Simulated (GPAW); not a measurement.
Entries from a set of simulations; values are calculated unless marked as measured.

```
How the form of the self-energy moves the gap of MgSe (honeycomb monolayer)
1.0
     4.31297    0.00000    0.00000
    -2.15648    3.73514    0.00000
     0.00000    0.00000   11.40000
Mg Se
1 1
Direct
  0.33333 0.66667 0.49928
  0.66667 0.33333 0.50071
# method: DFT, PBE, plane waves, PAW (and 3 further levels or steps)
# program: GPAW 26.7.0
# settings of one run: cutoff 450 eV, GPAW PAW setups 1.2.1 data release, 6×6×1 k-mesh, nbands 308
# cost: 4 runs, 7.4 min in all on 4 MPI ranks of Arm Neoverse V1, shared host (the runs of this entry)
# notes: The structure was relaxed with PBE. Limits: no spin-orbit coupling. Bands and cutoff are finite, so the gap is not at the basis limit. The miss can reach some tenths of an eV and take either sign; the mesh is an error of its own. The program warns of a poor linear fit in the extrapolation of some level, so the extrapolated values are rough.
# one-shot HSE06: 3.674 eV
# G0W0, extrapolated in the cutoff: 5.530 eV
# one-shot Hartree-Fock: 9.312 eV
# known limits: not at the basis limit; no spin-orbit coupling
```

[Paths, hosts, dates, memory and timing lines, banners, echoed tables and standing remarks are left out of the program output.]

[Logs are printed without paths, hosts, clocks, repeated set-up lines and the standing remarks that a program may print on its own settings, such as how far it seeks lower states.]

[Runs of the session that timed out or met a known fault of the program may be left out.]

[Hosts, paths, dates, database ids (printed as entryN), source tags and the programs' standing remarks are cut or masked in the printed files.]
